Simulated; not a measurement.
# Simulated STM of Ag(110)-(1x2)-C, longbridge site, part 3 of 4

Aim: Tersoff-Hamann images and vacuum spectra of Ag(110)-(1x2)-C, longbridge site.

Plane-wave DFT, PBE, built-in PAW (the session's first sound run).

So far, work function, upper face (eV): step 2 (relaxing the slab) 4.87.

## 3. Band densities for the images (continued)

Level of this step: plane-wave DFT, PBE, built-in PAW; Tersoff-Hamann images.

Band density in the ca plane at fractional y = 0.000, with atoms of Ag and C within 0.2 Å of it.

Ten steps, logarithmic in the rise over the least value, from '0' (0.00 Å⁻³) to '9' (0.32 Å⁻³), each cell a mean:
```
00123335531123465432123676432100000000000000
00112332221122343322223565432100000000000000
00012232222222222222223344321000000000000000
00011222222222222222222333211000000000000000
00001122222222222222222222210000000000000000
00001122222222222222222222110000000000000000
00001122222222222222222222211000000000000000
00011222222222222222223333321000000000000000
00012332222122333222223454431100000000000000
00122334421123455322223676432100000000000000
00123335532123466432113676432100000000000000
00123335532112455432113676422100000000000000
00112322221112233322112354222100000000000000
00012222221112222222223344432100000000000000
00011222222222222333345667643100000000000000
00001122222222223333457899853100000000000000
00001122222222223333457999863200000000000000
00011222222222222333346778753100000000000000
00011222222222222222334555542100000000000000
00012332221112222222222233322100000000000000
00122334421112345322112566322100000000000000
00123336532123466432113687432100000000000000
```
Columns run along c (16.0 Å, from fractional 0.25 to 0.92 of the cell), rows up along a (8.2 Å). Atoms in or near the plane, at fractional coordinates: Ag at (0.36, 0.00), Ag at (0.36, 0.50), Ag at (0.48, 0.00), Ag at (0.48, 0.50), Ag at (0.61, 0.99), Ag at (0.61, 0.51), C at (0.61, 0.25).

Band density in the ca plane at fractional y = 0.000, with atoms of Ag and C within 0.2 Å of it.

Values in Å⁻³, 12 rows by 16 columns, each cell a mean:
```
0.00 0.02 0.03 0.02 0.01 0.05 0.03 0.01 0.08 0.06 0.01 0.00 0.00 0.00 0.00 0.00
0.00 0.01 0.02 0.01 0.01 0.01 0.01 0.01 0.03 0.03 0.01 0.00 0.00 0.00 0.00 0.00
0.00 0.00 0.01 0.01 0.01 0.01 0.01 0.01 0.02 0.01 0.00 0.00 0.00 0.00 0.00 0.00
0.00 0.01 0.01 0.01 0.01 0.01 0.01 0.01 0.02 0.01 0.00 0.00 0.00 0.00 0.00 0.00
0.00 0.01 0.02 0.01 0.01 0.02 0.01 0.01 0.04 0.04 0.01 0.00 0.00 0.00 0.00 0.00
0.00 0.02 0.05 0.03 0.01 0.07 0.04 0.01 0.10 0.07 0.01 0.00 0.00 0.00 0.00 0.00
0.00 0.01 0.03 0.02 0.01 0.05 0.03 0.01 0.07 0.06 0.01 0.00 0.00 0.00 0.00 0.00
0.00 0.01 0.01 0.01 0.01 0.01 0.01 0.02 0.04 0.05 0.01 0.00 0.00 0.00 0.00 0.00
0.00 0.00 0.01 0.01 0.01 0.01 0.02 0.04 0.25 0.28 0.02 0.00 0.00 0.00 0.00 0.00
0.00 0.00 0.01 0.01 0.01 0.01 0.02 0.03 0.17 0.20 0.02 0.00 0.00 0.00 0.00 0.00
0.00 0.01 0.02 0.01 0.01 0.01 0.01 0.01 0.02 0.03 0.01 0.00 0.00 0.00 0.00 0.00
0.00 0.02 0.05 0.03 0.01 0.07 0.03 0.01 0.10 0.08 0.01 0.00 0.00 0.00 0.00 0.00
```
Columns run along c (16.0 Å, from fractional 0.25 to 0.92 of the cell), rows up along a (8.2 Å). Atoms in or near the plane, at fractional coordinates: Ag at (0.36, 0.00), Ag at (0.36, 0.50), Ag at (0.48, 0.00), Ag at (0.48, 0.50), Ag at (0.61, 0.99), Ag at (0.61, 0.51), C at (0.61, 0.25).

By hand: a state at energy E under a flat barrier decays with κ = 0.512 √(barrier in eV) Å⁻¹. For the window at +0.1 V the mean barrier is 4.88 − (+0.05) = 4.83 eV, so κ = 1.13 Å⁻¹ for states at the zone centre; the fit gives 1.20 Å⁻¹. It is larger, as for states with momentum along the surface, which decay faster.

Over the biases and setpoints the corrugation runs from 0.28 to 0.52 Å.

## 4. Another functional: hamiltonian.xc = "lda"

This step: plane-wave DFT, LDA, built-in PAW; Tersoff-Hamann images, but for the change named below.

The geometry is kept and the functional is LDA; other changes against the main runs: but for the change named below files.

Input file input.yaml:

```yaml
crystal:
  lattice:
    - [8.18, 0.0, 0.0]
    - [0.0, 2.8920667351, 0.0]
    - [0.0, 0.0, 23.7314660411]
  atoms:
    - { symbol: Ag, position: [0.0, 0.0, 0.3581742479] }
    - { symbol: Ag, position: [0.5, 0.0, 0.3581742479] }
    - { symbol: Ag, position: [0.25, 0.5, 0.4191074142] }
    - { symbol: Ag, position: [0.75, 0.5, 0.4191074142] }
    - { symbol: Ag, position: [-0.00484064, 0.0, 0.4828186577] }
    - { symbol: Ag, position: [0.50484064, 0.0, 0.4828186577] }
    - { symbol: Ag, position: [0.25, 0.5, 0.5436584037] }
    - { symbol: Ag, position: [0.75, 0.5, 0.5505360707] }
    - { symbol: Ag, position: [-0.0090830129, 0.0, 0.6147833125] }
    - { symbol: Ag, position: [0.5090830129, 0.0, 0.6147833125] }
    - { symbol: C, position: [0.25, 0.0, 0.6144085014] }
kpoints:
  mp_grid: { grid: [8, 20, 1] }
hamiltonian:
  xc: lda
scf:
  occupations: { method: fermi_dirac, width: 0.05 }
  convergence: { dr2_threshold: 1.0e-09 }
  n_extra_bands: 23
efield:
  axis: 3
  dipole_correction: true
  ramp_position: 0.97
  ramp_width: 0.06
output:
  band_densities: [{ e_range: [-0.5, 0] }, { e_range: [0, 0.5] }]
  write_potential: true
  write_density: true
  volumetric_format: npy
```

Started as:

```
> dft run input.yaml --threads 4 --pin off --max-ram 6144MiB --backend cpu --events-out ev --progress --plain --runs-dir out
```

Numbers of over 12 decimals in the logs are rounded to 6 here.

The log of the run:

```text
[...]
Crystal: 11 atoms, lattice volume = 561.418 Å³
Basis set: ecut = 420 eV, 10953 PW (Γ)
Bands: 120, of which v1, the nominal top of the filled ones, is band 97 counted from 1 (96 counted from 0)
Symmetry: 4 space group operations
[...]
k-points: 55 of 160
[...]
SCF iter   1: F=—  HF=-74815.773104 eV  |F-HF|=—  |Δ(HF+E_count)|=         —  Δρ=8.26e-3  dr2=7.85e-1  ethr=1.77e-3  p=-0.095 e·Å  D=-3.05e-2 V/Å  ΔV_dip=0.72 eV  dr2_dipole=1.69e-1  V_vac-E_F(+/−)=5.15/4.42 eV  ⟨swp⟩=7.4  Hψ=27358  notcnv=0  defer=408
[...]
SCF iter  12: F=-74815.671590 eV  HF=-74815.671590 eV  |F-HF|=5.82e-11  |Δ(HF+E_count)|=  8.73e-10  Δρ=1.29e-7  dr2=1.44e-10  ethr=1.00e-12  p=-0.074 e·Å  D=-2.40e-2 V/Å  ΔV_dip=0.57 eV  dr2_dipole=1.54e-11  V_vac-E_F(+/−)=5.29/4.72 eV  ⟨swp⟩=2.9  Hψ=14059  notcnv=0
SCF 1 converged in 12 iterations: F = -74815.671590 eV  dr2 = 1.44e-10
[...]
SCF converged after 12 iterations
Free energy (F): -74815.671590 eV
[...]
Internal energy: -74815.634388 eV  (E = F + TS)
E sigma→0 (E₀):  -74815.652989 eV
Entropy (-TS):   -0.037202 eV (-3.382 meV/atom)
Fermi energy:    1.839600 eV
Dipole field:    D = -0.023994 V/Å  (p = -0.074443 e·Å, saw-weighted, corrected)
Work function:   Φ+ = 5.2895 eV   Φ− = 4.7201 eV
[...]
--- Band table (eV; the first three rows and the last of 55) ---
  k-point 0: bands = [... 93 lower, -0.8566, -0.6473, -0.5988, 0.1920, 1.0547, 1.5332, 1.8759, 3.1961, ... 19 higher]
  k-point 1: bands = [... 93 lower, -0.8876, -0.5437, -0.4207, 0.2519, 1.0981, 1.6503, 1.9292, 3.2486, ... 19 higher]
  k-point 2: bands = [... 93 lower, -0.9049, -0.3451, -0.1228, 0.4248, 1.2178, 1.9654, 2.0776, 3.3932, ... 19 higher]
  k-point 54: bands = [... 93 lower, 2.0278, 2.0727, 2.2975, 2.3027, 3.0065, 3.3934, 3.4460, 4.2183, ... 19 higher]
--- Band densities, each state counted as filled ---
  window                                       electrons  max residual (eV)  cut levels
  e_range: [-0.5, 0]                            2.425000             2.4e-6           0
  e_range: [0, 0.5]                             1.925000             4.7e-5           0
```

Elapsed: 96 s, on 4 threads of Intel Xeon Platinum 8375C at 2.90GHz (Ice Lake), shared host; peak memory 4 GiB.

Numbers from this step:

```yaml
energy_at_zero_smearing: -74815.6530 eV
work_function_upper_face: 5.290 eV
work_function_lower_face: 4.720 eV
dipole_along_the_normal: -0.07444 e·Å
decay_constant_at_minus_0p5_v: 1.270 Å⁻¹
decay_constant_at_plus_0p5_v: 1.275 Å⁻¹
step_between_the_vacuum_levels: 0.5694 eV
```

Tip height over the top atom over a1 and a2. Constant current at the density 3.005e-05 e/Å^3, sample bias -0.5 V.

Ten even steps from '0' (3.28 Å) to '9' (3.60 Å):
```
899999999999999887643211234678
899999999999999887543211234578
889999999999998876543111134567
888899999999888876542111124567
788888888888888776532100123567
788888888888888766432100123466
777777777777777765432000023456
777777777777777765431000013456
677777777777777665431000013456
677777777777777665431000013456
677777777777777665431000013456
777777777777777765431000013456
777777777777777765432000023456
788888888888888766432100123466
788888888888888776532100123567
888899999999888876542111124567
889999999999998876543111134567
899999999999999887543211234578
899999999999999887643211234678
899999999999999887643211234678
```
Columns: a1 from 0 to 0.967; rows upwards: a2 from 0 to 0.95.

Tip height over the top atom over a1 and a2. Constant current at the density 2.220e-05 e/Å^3, sample bias +0.5 V.

Ten even steps from '0' (3.21 Å) to '9' (3.66 Å):
```
999987655678999998754211245789
999877655677899998754211245789
999876555567899998753211235789
998876544567889988653211235688
998765444456789987653100135678
888765433456788887643100134678
887754322345778887643100134678
887654322345678877642100124677
877653211235677877542100124577
877653211235677876542100124567
877653211235677877542100124577
887654322345678877642100124677
887754322345778887643100134678
888765433456788887643100134678
998765444456789987653100135678
998876544567889988653211235688
999876555567899998753211235789
999877655677899998754211245789
999987655678999998754211245789
999987655678999998764211246789
```
Columns: a1 from 0 to 0.967; rows upwards: a2 from 0 to 0.95.

The work function comes to 5.29 eV, +0.41 eV from the first level.

## 5. Another functional: hamiltonian.xc = "rpbe"

This step: plane-wave DFT, RPBE, built-in PAW; Tersoff-Hamann images, but for the change named below.

The geometry is kept and the functional is RPBE; other changes against the main runs: but for the change named below files.

input.yaml, as its differences from that of step 4:

```diff
@@ -20,3 +20,3 @@
 hamiltonian:
-  xc: lda
+  xc: rpbe
 scf:
```

The log of the run:

```text
[...]
Crystal: 11 atoms, lattice volume = 561.418 Å³
Basis set: ecut = 420 eV, 10953 PW (Γ)
Bands: 120, of which v1, the nominal top of the filled ones, is band 97 counted from 1 (96 counted from 0)
Symmetry: 4 space group operations
[...]
k-points: 55 of 160
[...]
SCF iter   1: F=—  HF=-76231.265233 eV  |F-HF|=—  |Δ(HF+E_count)|=         —  Δρ=3.81e-3  dr2=1.30e-1  ethr=1.77e-3  p=-0.095 e·Å  D=-3.05e-2 V/Å  ΔV_dip=0.72 eV  dr2_dipole=1.88e-2  V_vac-E_F(+/−)=4.69/3.97 eV  ⟨swp⟩=7.1  Hψ=26854  notcnv=0  defer=441
[...]
SCF iter  11: F=-76231.258224 eV  HF=-76231.258224 eV  |F-HF|=3.20e-10  |Δ(HF+E_count)|=   1.75e-9  Δρ=1.90e-7  dr2=2.11e-10  ethr=1.00e-12  p=-0.076 e·Å  D=-2.44e-2 V/Å  ΔV_dip=0.58 eV  dr2_dipole=1.20e-13  V_vac-E_F(+/−)=4.69/4.11 eV  ⟨swp⟩=16.9  Hψ=28329  notcnv=0
SCF 1 converged in 11 iterations: F = -76231.258224 eV  dr2 = 2.11e-10
[...]
SCF converged after 11 iterations
Free energy (F): -76231.258224 eV
[...]
Internal energy: -76231.221896 eV  (E = F + TS)
E sigma→0 (E₀):  -76231.240060 eV
Entropy (-TS):   -0.036328 eV (-3.303 meV/atom)
Fermi energy:    2.437248 eV
Dipole field:    D = -0.024388 V/Å  (p = -0.075667 e·Å, saw-weighted, corrected)
Work function:   Φ+ = 4.6936 eV   Φ− = 4.1148 eV
[...]
--- Band table (eV; the first three rows and the last of 55) ---
  k-point 0: bands = [... 93 lower, -0.4051, -0.1103, -0.0177, 0.7786, 1.6336, 2.1438, 2.4935, 3.7658, ... 19 higher]
  k-point 1: bands = [... 93 lower, -0.4350, -0.0100, 0.1435, 0.8387, 1.6766, 2.2570, 2.5457, 3.8178, ... 19 higher]
  k-point 2: bands = [... 93 lower, -0.4277, 0.1934, 0.4384, 1.0117, 1.7956, 2.5646, 2.6920, 3.9619, ... 19 higher]
  k-point 54: bands = [... 93 lower, 2.6322, 2.6683, 2.8914, 2.9054, 3.6035, 4.0099, 4.0781, 4.8358, ... 19 higher]
--- Band densities, each state counted as filled ---
  window                                       electrons  max residual (eV)  cut levels
  e_range: [-0.5, 0]                            2.425000             3.2e-6           0
  e_range: [0, 0.5]                             1.925000             2.4e-5           0
```

Elapsed: 93 s, on 4 threads; peak memory 4 GiB.

Numbers from this step:

```
energy at zero smearing        : -76231.2401 eV
work function, upper face      : 4.694 eV
work function, lower face      : 4.115 eV
dipole along the normal        : -0.07567 e·Å
decay constant at -0.5 V       : 1.185 Å⁻¹
decay constant at +0.5 V       : 1.185 Å⁻¹
step between the vacuum levels : 0.5788 eV
```

Tip height over the top atom over a1 and a2. Constant current at the density 4.030e-05 e/Å^3, sample bias -0.5 V.

Ten even steps from '_' (3.29 Å) to '@' (3.60 Å):
```
@@@@@@@@@@@@@@@@@@@@@@@@@@@@@@@@%%##**==--::....::--==**##%%
%%@@@@@@@@@@@@@@@@@@@@@@@@@@@@%%%%##**==--::....::--==**##%%
%%@@@@@@@@@@@@@@@@@@@@@@@@@@@@%%%%##**==--::....::--==**##%%
%%%%@@@@@@@@@@@@@@@@@@@@@@@@%%%%##**++==--........--==++**##
%%%%%%%%%%%%%%%%%%%%%%%%%%%%%%%%##**++==::..____..::==++**##
##%%%%%%%%%%%%%%%%%%%%%%%%%%%%####**++--::..____..::--++**##
################################****==--::..____..::--==****
################################**++==--::________::--==++**
##############****##############**++==--..________..--==++**
############********############**++==--..________..--==++**
##############****##############**++==--..________..--==++**
################################**++==--::________::--==++**
################################****==--::..____..::--==****
##%%%%%%%%%%%%%%%%%%%%%%%%%%%%####**++--::..____..::--++**##
%%%%%%%%%%%%%%%%%%%%%%%%%%%%%%%%##**++==::..____..::==++**##
%%%%@@@@@@@@@@@@@@@@@@@@@@@@%%%%##**++==--........--==++**##
%%@@@@@@@@@@@@@@@@@@@@@@@@@@@@%%%%##**==--::....::--==**##%%
%%@@@@@@@@@@@@@@@@@@@@@@@@@@@@%%%%##**==--::....::--==**##%%
@@@@@@@@@@@@@@@@@@@@@@@@@@@@@@@@%%##**==--::....::--==**##%%
@@@@@@@@@@@@@@@@@@@@@@@@@@@@@@@@%%##**++--::....::--++**##%%
```
Columns: a1 from 0 to 0.967; rows upwards: a2 from 0 to 0.95.

Tip height over the top atom over a1 and a2. Constant current at the density 3.053e-05 e/Å^3, sample bias +0.5 V.

Values in Å, 12 rows by 16 columns, each cell a mean:
```
3.66 3.63 3.56 3.48 3.46 3.51 3.59 3.65 3.65 3.58 3.46 3.33 3.30 3.39 3.53 3.62
3.64 3.61 3.54 3.46 3.44 3.49 3.58 3.63 3.64 3.57 3.45 3.32 3.28 3.38 3.51 3.61
3.62 3.59 3.51 3.43 3.40 3.46 3.55 3.61 3.62 3.56 3.44 3.31 3.27 3.36 3.50 3.59
3.60 3.56 3.47 3.38 3.35 3.42 3.52 3.59 3.59 3.53 3.41 3.28 3.24 3.34 3.48 3.57
3.58 3.54 3.44 3.34 3.31 3.38 3.49 3.57 3.58 3.52 3.40 3.27 3.23 3.32 3.46 3.55
3.57 3.52 3.42 3.31 3.28 3.36 3.48 3.55 3.57 3.51 3.39 3.26 3.22 3.32 3.45 3.55
3.57 3.53 3.43 3.33 3.29 3.37 3.48 3.56 3.57 3.51 3.39 3.26 3.22 3.32 3.46 3.55
3.59 3.55 3.46 3.36 3.33 3.40 3.51 3.58 3.59 3.53 3.41 3.28 3.24 3.33 3.47 3.56
3.61 3.58 3.49 3.41 3.38 3.44 3.54 3.60 3.61 3.55 3.43 3.30 3.26 3.35 3.49 3.58
3.64 3.60 3.53 3.45 3.43 3.48 3.57 3.63 3.63 3.57 3.45 3.32 3.28 3.37 3.51 3.60
3.65 3.62 3.55 3.48 3.46 3.51 3.59 3.64 3.64 3.58 3.46 3.33 3.29 3.39 3.52 3.62
3.66 3.63 3.56 3.49 3.47 3.52 3.60 3.65 3.65 3.59 3.47 3.34 3.30 3.39 3.53 3.62
```
Columns: a1 from 0 to 0.967; rows upwards: a2 from 0 to 0.95.

The work function comes to 4.69 eV, -0.19 eV from the first level.

(Part 3 of 4 ends here.)

[Logs are printed without paths, hosts, clocks, repeated set-up lines and the standing remarks that a program may print on its own settings, such as how far it seeks lower states.]

[Hosts, paths, dates, database ids (printed as entryN), source tags and the programs' standing remarks are cut or masked in the printed files.]
